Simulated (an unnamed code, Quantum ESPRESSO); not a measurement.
# Screening and band shifts of Cl-SiSi-Cl chair, 1 layer, part 4 of 6

Aim: how Cl-SiSi-Cl chair, 1 layer screens a field along its normal, and what the field does to its bands.

Quantum ESPRESSO 7.5; plane-wave DFT, PBEsol, GBRV ultrasoft pseudopotentials; geometry and cross-check by the unnamed code with PAW datasets.

So far. Step 6 (Ground state: field 0.1 V/Å): The dipole goes from -0.0000 to 0.0418 e Å, 0.4183 e Å per V/Å. Step 7 (Electrostatic potential): The slope in the vacuum is 0.100 eV/Å for an applied 0.10 V/Å, as it should be.

### 8. Self-consistent run: field 0.2 V/Å

f2.in reads:

```
&control
  prefix = 'f2'
  outdir = './out'
  pseudo_dir = './pseudo'
  calculation = 'scf'
  tprnfor = .true.
  tefield = .true.
  dipfield = .true.
/
&system
  ibrav = 0
  nat = 4
  ntyp = 2
  ecutwfc = 40
  ecutrho = 200
  occupations = 'smearing'
  smearing = 'fd'
  degauss = 0.004
  edir = 3
  emaxpos = 0.97
  eopreg = 0.04
  eamp = 0.00388938
/
&electrons
  conv_thr = 1e-09
  mixing_beta = 0.4
  electron_maxstep = 120
  mixing_mode = 'plain'
  startingpot = 'file'
/
ATOMIC_SPECIES
  Cl  35.4500  cl_pbesol_v1.4.uspp.F.UPF
  Si  28.0850  si_pbesol_v1.uspp.F.UPF
CELL_PARAMETERS angstrom
  3.94319777144472 0.00000000000000 0.00000000000000
  -1.97159888572236 3.41490944221731 0.00000000000000
  0.00000000000000 0.00000000000000 22.00000000000000
ATOMIC_POSITIONS crystal
  Cl  0.666666666667 0.333333333333 0.389013454567
  Si  0.666666666667 0.333333333333 0.483568608863
  Si  0.333333333333 0.666666666667 0.516431392993
  Cl  0.333333333333 0.666666666667 0.610986543576
K_POINTS automatic
  12 12 1 0 0 0
```

Command:

```sh
cp -r out/f0.save out/f2.save
OMP_NUM_THREADS=1 mpirun -n 4 pw.x -nk 4 -in f2.in > f2.out
```

What it wrote:

```text
[banner, memory and clock lines left out]
Program PWSCF v.7.5 starts
[...]
number of electrons       =        22.00
     number of Kohn-Sham states=           15
     kinetic-energy cutoff     =      40.0000  Ry
     charge density cutoff     =     200.0000  Ry
[...]
number of k points=    74  Fermi-Dirac smearing, width (Ry)=  0.0040
[...]
Dense  grid:    95407 G-vectors     FFT dimensions: (  36,  36, 192)
[...]
The initial density is read from file :
[...]
negative rho (up, down):  2.880E-02 0.000E+00
[...]
Starting wfcs are   16 randomized atomic wfcs
[...]
negative rho (up, down):  2.884E-02 0.000E+00
[...]
estimated scf accuracy    <       0.01650555 Ry
[...]
negative rho (up, down):  2.884E-02 0.000E+00
[...]
estimated scf accuracy    <       0.03193416 Ry
[...]
negative rho (up, down):  2.884E-02 0.000E+00
[...]
estimated scf accuracy    <       0.00004660 Ry
[...]
negative rho (up, down):  2.883E-02 0.000E+00
[...]
estimated scf accuracy    <       0.00000847 Ry
[...]
negative rho (up, down):  2.882E-02 0.000E+00
[...]
estimated scf accuracy    <       0.00000017 Ry
[...]
negative rho (up, down):  2.881E-02 0.000E+00
[...]
estimated scf accuracy    <       0.00000003 Ry
[...]
negative rho (up, down):  2.881E-02 0.000E+00
[...]
estimated scf accuracy    <          4.8E-09 Ry
[...]
negative rho (up, down):  2.880E-02 0.000E+00
[...]
Computed dipole along edir(3) :
        Dipole                0.1580 Ry au,          0.4015 Debye
        Dipole field          0.0010 Ry au,
        E field amplitude [Ha a.u.]:  3.8894E-03
        Potential amp.        0.2312 Ry
        Total length         39.9110 bohr
[...]
the Fermi energy is    -2.1517 ev
!    total energy              =     -85.71948214 Ry
     estimated scf accuracy    <          4.5E-10 Ry
     smearing contrib. (-TS)   =      -0.00000005 Ry
     internal energy E=F+TS    =     -85.71948209 Ry
[...]
one-electron contribution =    -418.54143595 Ry
     hartree contribution      =     213.17633905 Ry
     xc contribution           =     -27.14718360 Ry
     ewald contribution        =     146.79387028 Ry
     electric field correction =      -0.00107187 Ry
     convergence has been achieved in   8 iterations
     negative rho (up, down):  2.880E-02 0.000E+00
[...]
Total force =     0.013063     Total SCF correction =     0.000061
[...]
```

Numbers from this step:

| Quantity | Value |
| --- | --- |
| free energy | -1166.2730 eV |
| Fermi energy | -2.152 eV |
| dipole along the normal | 0.08359 e·Å |
| valence top, on the run's zero | -2.763 eV |
| conduction bottom, on the run's zero | -1.598 eV |
| gap by band count | 1.165 eV |

The dipole goes from -0.0000 to 0.0836 e Å, 0.4181 e Å per V/Å.

### 9. Potential by pp.x

f2.pot.in reads:

```
&inputpp
  prefix = 'f2'
  outdir = './out'
  filplot = 'f2.pot.dat'
  plot_num = 11
/
```

Command:

```sh
OMP_NUM_THREADS=1 mpirun -n 4 pp.x -in f2.pot.in > f2.pot.out
```

This step gave:

| Item | Value |
| --- | --- |
| slope of the potential above | 0.2000 eV/Å |
| upper vacuum line continued to the top atoms, over the valence top | 5.752 eV |
| slope of the potential below | 0.2000 eV/Å |
| lower vacuum line continued to the bottom atoms, over the valence top | 5.899 eV |

The slope in the vacuum is 0.200 eV/Å for an applied 0.20 V/Å, as it should be.

### 10. Bands along a path: field 0.2 V/Å

f2.bands.in reads:

```
&control
  prefix = 'f2.bands'
  outdir = './out'
  pseudo_dir = './pseudo'
  calculation = 'bands'
  tefield = .true.
  dipfield = .true.
/
&system
  ibrav = 0
  nat = 4
  ntyp = 2
  ecutwfc = 40
  ecutrho = 200
  occupations = 'smearing'
  smearing = 'fd'
  degauss = 0.004
  edir = 3
  emaxpos = 0.97
  eopreg = 0.04
  eamp = 0.00388938
  nbnd = 17
/
&electrons
  conv_thr = 1e-07
  mixing_beta = 0.4
  electron_maxstep = 120
  mixing_mode = 'local-TF'
/
ATOMIC_SPECIES
  Cl  35.4500  cl_pbesol_v1.4.uspp.F.UPF
  Si  28.0850  si_pbesol_v1.uspp.F.UPF
CELL_PARAMETERS angstrom
  3.94319777144472 0.00000000000000 0.00000000000000
  -1.97159888572236 3.41490944221731 0.00000000000000
  0.00000000000000 0.00000000000000 22.00000000000000
ATOMIC_POSITIONS crystal
  Cl  0.666666666667 0.333333333333 0.389013454567
  Si  0.666666666667 0.333333333333 0.483568608863
  Si  0.333333333333 0.666666666667 0.516431392993
  Cl  0.333333333333 0.666666666667 0.610986543576
K_POINTS crystal_b
4
  0.0000000000 0.0000000000 0.0000000000 14
  0.5000000000 0.0000000000 0.0000000000 14
  0.3333333333 0.3333333333 0.0000000000 14
  0.0000000000 0.0000000000 0.0000000000 1
```

Command:

```sh
cp -r out/f2.save out/f2.bands.save
cp out/f2.xml out/f2.bands.xml
OMP_NUM_THREADS=1 mpirun -n 4 pw.x -nk 4 -in f2.bands.in > f2.bands.out
```

What it wrote:

```text
[banner, memory and clock lines left out]
Program PWSCF v.7.5 starts
[citation notice left out]

[...]
bravais-lattice index     =            0
     lattice parameter (alat)  =       7.4516  a.u.
     unit-cell volume          =    1999.1576 (a.u.)^3
     number of atoms/cell      =            4
     number of atomic types    =            2
     number of electrons       =        22.00
     number of Kohn-Sham states=           17
     kinetic-energy cutoff     =      40.0000  Ry
     charge density cutoff     =     200.0000  Ry
     Exchange-correlation= SLA  PW   PSX  PSC
                           (   1   4  10   8   0   0   0)

[...]
PseudoPot. # 1 for Cl read from file:
     ./pseudo/cl_pbesol_v1.4.uspp.F.UPF
     Pseudo is Ultrasoft + core correction, Zval =  7.0
     Generated by new atomic code, or converted to UPF format
     Using radial grid of  909 points,  6 beta functions with:
                l(1) =   0
                l(2) =   0
                l(3) =   1
                l(4) =   1
                l(5) =   2
                l(6) =   2
     Q(r) pseudized with  8 coefficients,  rinner =    1.300   1.300   1.300
                                                       1.300   1.300

     PseudoPot. # 2 for Si read from file:
     ./pseudo/si_pbesol_v1.uspp.F.UPF
     Pseudo is Ultrasoft + core correction, Zval =  4.0
     Generated by new atomic code, or converted to UPF format
     Using radial grid of  899 points,  6 beta functions with:
                l(1) =   0
                l(2) =   0
                l(3) =   1
                l(4) =   1
                l(5) =   2
                l(6) =   2
     Q(r) pseudized with  8 coefficients,  rinner =    0.900   0.900   0.900
                                                       0.900   0.900

     atomic species   valence    mass     pseudopotential
     Cl                7.00    35.45000     Cl( 1.00)
     Si                4.00    28.08500     Si( 1.00)

     No symmetry found

[...]
number of k points=    43  Fermi-Dirac smearing, width (Ry)=  0.0040
[...]
Dense  grid:    95407 G-vectors     FFT dimensions: (  36,  36, 192)

     Smooth grid:    68081 G-vectors     FFT dimensions: (  30,  30, 180)

     The potential is recalculated from file :
     ./out/f2.bands.save/charge-density

     negative rho (up, down):  2.880E-02 0.000E+00

     Adding external electric field

     Computed dipole along edir(3) :
        Dipole                0.1580 Ry au,          0.4015 Debye
        Dipole field          0.0010 Ry au,

        E field amplitude [Ha a.u.]:  3.8894E-03
        Potential amp.        0.2312 Ry
        Total length         39.9110 bohr

     Starting wfcs are   16 randomized atomic wfcs +    1 random wfcs

     Band Structure Calculation
     Davidson diagonalization with overlap

     ethr =  4.55E-10,  avg # of iterations = 50.1

     End of band structure calculation

          k = 0.0000 0.0000 0.0000 (  8573 PWs)   bands (ev):

   -18.4272 -18.2264 -12.8096  -8.7313  -6.7602  -5.5007  -5.5007  -5.1718
    -5.1718  -2.7630  -2.7630  -1.5977   0.3600   0.6855   0.6855   1.8449
     2.6304

          k = 0.0357 0.0206 0.0000 (  8563 PWs)   bands (ev):

   -18.4245 -18.2243 -12.7979  -8.7304  -6.7627  -5.5374  -5.5094  -5.1865
    -5.1748  -2.8793  -2.7834  -1.5127   0.4058   0.6800   0.7358   1.8608
     2.6489

[...]
```

Band numbers count within the set of bands kept for display. The electronic bands at the labelled points (eV, zero at the highest filled level of the SCF mesh; v1 is the highest filled band, c1 the lowest empty one):

| point | v4 | v3 | v2 | v1 | c1 | c2 | c3 | c4 |
| --- | --- | --- | --- | --- | --- | --- | --- | --- |
| Γ | -2.41 | -2.41 | 0.00 | 0.00 | 1.17 | 3.12 | 3.45 | 3.45 |
| halfway | -2.88 | -2.54 | -1.90 | -0.57 | 1.92 | 2.86 | 5.04 | 5.30 |
| M | -3.17 | -2.77 | -2.67 | -0.91 | 1.54 | 3.46 | 3.84 | 6.38 |
| halfway | -3.21 | -2.76 | -2.68 | -1.53 | 3.11 | 3.67 | 3.95 | 5.50 |
| K | -3.31 | -2.75 | -2.65 | -1.93 | 3.91 | 3.95 | 4.88 | 6.09 |
| halfway | -2.81 | -2.76 | -2.00 | -1.04 | 2.57 | 3.69 | 4.00 | 5.10 |
| Γ | -2.41 | -2.41 | 0.00 | 0.00 | 1.17 | 3.12 | 3.45 | 3.45 |

Upper empty bands that drop with the field can be states of the vacuum, held by the sawtooth; they depend on the cell's width.

Along this path the valence top lies at Γ and the conduction bottom at Γ.

### 11. SCF with pw.x: field 0.4 V/Å

f3.in is the input of step 8 with these lines changed:

```diff
@@ -1,3 +1,3 @@
 &control
-  prefix = 'f2'
+  prefix = 'f3'
   outdir = './out'
@@ -21,3 +21,3 @@
   eopreg = 0.04
-  eamp = 0.00388938
+  eamp = 0.00777876
 /
```

Command:

```sh
cp -r out/f0.save out/f3.save
OMP_NUM_THREADS=1 mpirun -n 4 pw.x -nk 4 -in f3.in > f3.out
```

What it wrote:

```text
[banner, memory and clock lines left out]
Program PWSCF v.7.5 starts
[...]
number of electrons       =        22.00
     number of Kohn-Sham states=           15
     kinetic-energy cutoff     =      40.0000  Ry
     charge density cutoff     =     200.0000  Ry
[...]
number of k points=    74  Fermi-Dirac smearing, width (Ry)=  0.0040
[...]
Dense  grid:    95407 G-vectors     FFT dimensions: (  36,  36, 192)
[...]
The initial density is read from file :
[...]
negative rho (up, down):  2.880E-02 0.000E+00
[...]
Starting wfcs are   16 randomized atomic wfcs
[...]
negative rho (up, down):  2.883E-02 0.000E+00
[...]
estimated scf accuracy    <       0.06738975 Ry
[...]
negative rho (up, down):  2.884E-02 0.000E+00
[...]
estimated scf accuracy    <       0.13243895 Ry
[...]
negative rho (up, down):  2.885E-02 0.000E+00
[...]
estimated scf accuracy    <       0.00038411 Ry
[...]
negative rho (up, down):  2.884E-02 0.000E+00
[...]
estimated scf accuracy    <       0.00004746 Ry
[...]
negative rho (up, down):  2.883E-02 0.000E+00
[...]
estimated scf accuracy    <       0.00000352 Ry
[...]
negative rho (up, down):  2.881E-02 0.000E+00
[...]
estimated scf accuracy    <       0.00000024 Ry
[...]
negative rho (up, down):  2.881E-02 0.000E+00
[...]
estimated scf accuracy    <       0.00000015 Ry
[...]
negative rho (up, down):  2.880E-02 0.000E+00
[...]
estimated scf accuracy    <          8.6E-09 Ry
[...]
negative rho (up, down):  2.880E-02 0.000E+00
[...]
estimated scf accuracy    <          1.2E-09 Ry
[...]
negative rho (up, down):  2.880E-02 0.000E+00
[...]
Computed dipole along edir(3) :
        Dipole                0.3162 Ry au,          0.8036 Debye
        Dipole field          0.0020 Ry au,
        E field amplitude [Ha a.u.]:  7.7788E-03
        Potential amp.        0.4623 Ry
        Total length         39.9110 bohr
[...]
the Fermi energy is    -2.1216 ev
!    total energy              =     -85.72132614 Ry
     estimated scf accuracy    <          2.5E-10 Ry
     smearing contrib. (-TS)   =      -0.00000005 Ry
     internal energy E=F+TS    =     -85.72132608 Ry
[...]
one-electron contribution =    -418.53641667 Ry
     hartree contribution      =     213.17233277 Ry
     xc contribution           =     -27.14682210 Ry
     ewald contribution        =     146.79387028 Ry
     electric field correction =      -0.00429036 Ry
     convergence has been achieved in  10 iterations
     negative rho (up, down):  2.880E-02 0.000E+00
[...]
Total force =     0.016174     Total SCF correction =     0.000045
[...]
```

Read from the output:

* free energy: -1166.2981 eV
* Fermi energy: -2.122 eV
* dipole along the normal: 0.1673 e·Å
* valence top, on the run's zero: -2.732 eV
* conduction bottom, on the run's zero: -1.569 eV
* gap by band count: 1.163 eV

The dipole goes from -0.0000 to 0.1673 e Å, 0.4183 e Å per V/Å.

### 12. Potential by pp.x

f3.pot.in reads:

```
&inputpp
  prefix = 'f3'
  outdir = './out'
  filplot = 'f3.pot.dat'
  plot_num = 11
/
```

Command:

```sh
OMP_NUM_THREADS=1 mpirun -n 4 pp.x -in f3.pot.in > f3.pot.out
```

Numbers from this step:

```
slope of the potential above                                          : 0.4000 eV/Å
upper vacuum line continued to the top atoms, over the valence top    : 5.681 eV
slope of the potential below                                          : 0.4000 eV/Å
lower vacuum line continued to the bottom atoms, over the valence top : 5.976 eV
```

The slope in the vacuum is 0.400 eV/Å for an applied 0.40 V/Å, as it should be.

Each curve counts from the valence top of its own run.

The potential energy (potential at 0 V/Å) oscillates, so the rows of the table below give means over windows of 2.98 Å about each position, cut where the curve ends. Its maxima inside the range that stand out by 2 % of the span (Å: eV): 9.5: 2.53, 12.5: 2.53. Its minima: 8.6: -7.26, 11.0: -11.0, 13.4: -7.26.

The runs together. Potential energy against z; means over each step:

| z (Å) | potential at 0 V/Å (eV) | potential at 0.1 V/Å (eV) | potential at 0.2 V/Å (eV) | potential at 0.4 V/Å (eV) |
| --- | --- | --- | --- | --- |
| 1.49 | 5.82 | 5.17 | 4.52 | 3.21 |
| 4.47 | 5.82 | 5.45 | 5.08 | 4.34 |
| 7.45 | 2.15 | 2.05 | 1.95 | 1.74 |
| 10.43 | -4.48 | -4.49 | -4.49 | -4.51 |
| 13.41 | 0.275 | 0.322 | 0.369 | 0.462 |
| 16.39 | 5.81 | 6.07 | 6.33 | 6.85 |
| 19.37 | 5.82 | 6.38 | 6.94 | 8.05 |

### 13. Band structure: field 0.4 V/Å

f3.bands.in is the input of step 10 with these lines changed:

```diff
@@ -1,3 +1,3 @@
 &control
-  prefix = 'f2.bands'
+  prefix = 'f3.bands'
   outdir = './out'
@@ -20,3 +20,3 @@
   eopreg = 0.04
-  eamp = 0.00388938
+  eamp = 0.00777876
   nbnd = 17
```

Command:

```sh
cp -r out/f3.save out/f3.bands.save
cp out/f3.xml out/f3.bands.xml
OMP_NUM_THREADS=1 mpirun -n 4 pw.x -nk 4 -in f3.bands.in > f3.bands.out
```

What it wrote:

```text
[banner, memory and clock lines left out]
Program PWSCF v.7.5 starts
[citation notice left out]

[...]
bravais-lattice index     =            0
     lattice parameter (alat)  =       7.4516  a.u.
     unit-cell volume          =    1999.1576 (a.u.)^3
     number of atoms/cell      =            4
     number of atomic types    =            2
     number of electrons       =        22.00
     number of Kohn-Sham states=           17
     kinetic-energy cutoff     =      40.0000  Ry
     charge density cutoff     =     200.0000  Ry
     Exchange-correlation= SLA  PW   PSX  PSC
                           (   1   4  10   8   0   0   0)

[...]
PseudoPot. # 1 for Cl read from file:
     ./pseudo/cl_pbesol_v1.4.uspp.F.UPF
     Pseudo is Ultrasoft + core correction, Zval =  7.0
     Generated by new atomic code, or converted to UPF format
     Using radial grid of  909 points,  6 beta functions with:
                l(1) =   0
                l(2) =   0
                l(3) =   1
                l(4) =   1
                l(5) =   2
                l(6) =   2
     Q(r) pseudized with  8 coefficients,  rinner =    1.300   1.300   1.300
                                                       1.300   1.300

     PseudoPot. # 2 for Si read from file:
     ./pseudo/si_pbesol_v1.uspp.F.UPF
     Pseudo is Ultrasoft + core correction, Zval =  4.0
     Generated by new atomic code, or converted to UPF format
     Using radial grid of  899 points,  6 beta functions with:
                l(1) =   0
                l(2) =   0
                l(3) =   1
                l(4) =   1
                l(5) =   2
                l(6) =   2
     Q(r) pseudized with  8 coefficients,  rinner =    0.900   0.900   0.900
                                                       0.900   0.900

     atomic species   valence    mass     pseudopotential
     Cl                7.00    35.45000     Cl( 1.00)
     Si                4.00    28.08500     Si( 1.00)

     No symmetry found

[...]
number of k points=    43  Fermi-Dirac smearing, width (Ry)=  0.0040
[...]
Dense  grid:    95407 G-vectors     FFT dimensions: (  36,  36, 192)

     Smooth grid:    68081 G-vectors     FFT dimensions: (  30,  30, 180)

     The potential is recalculated from file :
     ./out/f3.bands.save/charge-density

     negative rho (up, down):  2.880E-02 0.000E+00

     Adding external electric field

     Computed dipole along edir(3) :
        Dipole                0.3162 Ry au,          0.8036 Debye
        Dipole field          0.0020 Ry au,

        E field amplitude [Ha a.u.]:  7.7788E-03
        Potential amp.        0.4623 Ry
        Total length         39.9110 bohr

     Starting wfcs are   16 randomized atomic wfcs +    1 random wfcs

     Band Structure Calculation
     Davidson diagonalization with overlap

     ethr =  4.55E-10,  avg # of iterations = 53.8

     End of band structure calculation

          k = 0.0000 0.0000 0.0000 (  8573 PWs)   bands (ev):

   -18.4534 -18.1417 -12.7803  -8.7078  -6.7247  -5.5077  -5.5077  -5.1070
    -5.1070  -2.7321  -2.7321  -1.5689   0.3608   0.7154   0.7154   0.9182
     2.1478

          k = 0.0357 0.0206 0.0000 (  8563 PWs)   bands (ev):

   -18.4508 -18.1395 -12.7686  -8.7070  -6.7272  -5.5421  -5.5159  -5.1242
    -5.1107  -2.8482  -2.7524  -1.4841   0.4065   0.7089   0.7657   0.9357
     2.1622

[...]
```

Band numbers count within the set of bands kept for display. Electronic bands along the path, in eV, zero at the highest filled level of the SCF mesh; v1 is the highest filled band, c1 the lowest empty one:

| point | v4 | v3 | v2 | v1 | c1 | c2 | c3 | c4 |
| --- | --- | --- | --- | --- | --- | --- | --- | --- |
| Γ | -2.38 | -2.38 | 0.00 | 0.00 | 1.16 | 3.09 | 3.45 | 3.45 |
| halfway | -2.89 | -2.52 | -1.89 | -0.57 | 1.92 | 2.86 | 4.41 | 5.06 |
| M | -3.17 | -2.75 | -2.66 | -0.91 | 1.54 | 3.45 | 3.84 | 6.38 |
| halfway | -3.22 | -2.79 | -2.65 | -1.53 | 3.10 | 3.66 | 3.95 | 5.50 |
| K | -3.31 | -2.79 | -2.60 | -1.93 | 3.89 | 3.96 | 4.88 | 6.09 |
| halfway | -2.82 | -2.75 | -1.99 | -1.03 | 2.56 | 3.69 | 3.99 | 4.67 |
| Γ | -2.38 | -2.38 | 0.00 | 0.00 | 1.16 | 3.09 | 3.45 | 3.45 |

Upper empty bands that drop with the field can be states of the vacuum, held by the sawtooth; they depend on the cell's width.

Along this path the valence top lies at Γ and the conduction bottom at Γ.

(Part 4 of 6 ends here.)

[Logs are printed without paths, hosts, clocks, repeated set-up lines and the standing remarks that a program may print on its own settings, such as how far it seeks lower states.]

[Hosts, paths, dates, database ids (printed as entryN), source tags and the programs' standing remarks are cut or masked in the printed files.]

[Maps of the electrostatic potential energy from the unnamed code leave out the sawtooth potential of an applied field or a dipole correction, so their vacuum need not be flat; planar profiles and work functions include it.]
